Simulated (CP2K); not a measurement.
Two runs for the F K edge of fluoride tetrahydrate. Run A: CP2K XAS_TDP, all-electron GAPW, PBEh(45%), aug-cc-pVDZ, TDA, no relativity. Run B differs in one setting.

First lines with a strength over 0.0015. A:

```csv
atom,energy (eV),states,"strength, one atom"
F1 (takes 4 H bonds),680.75,1,0.0024
,680.80,1,0.0028
,683.45,1,0.0048
,683.55,1,0.0048
,683.85,1,0.0060
```

B:

```
                atom  energy (eV)  states  strength, one atom
F1 (takes 4 H bonds)       685.96       1              0.0024
                           686.01       1              0.0028
                           688.66       1              0.0048
                           688.76       1              0.0048
                           689.06       1              0.0060
```

Q: Which was it: GW2X switched on, the functional, scalar relativity switched on, the basis?

GW2X switched on. GW2X shifts an atom's lines together and keeps their spacings. Against PBEh(45%) in aug-cc-pVDZ, the leading line moves by +5.21 eV, to 685.96 eV.

Wall times in the study that this comes from, which may hold more runs than are used here (CP2K, core-level spectrum, PBEh(45%), all-electron, FH8O4, 13 atoms, charge -1, basis aug-cc-pVDZ): 2 runs, 20 to 60 s each, on 2 threads of Arm Neoverse V2, shared host.

[Banner, clock and machine lines of the logs are left out without a mark of their own.]

[Logs are printed without paths, hosts, clocks, repeated set-up lines and the standing remarks that a program may print on its own settings, such as how far it seeks lower states.]

[Hosts, paths, dates, database ids (printed as entryN), source tags and the programs' standing remarks are cut or masked in the printed files.]
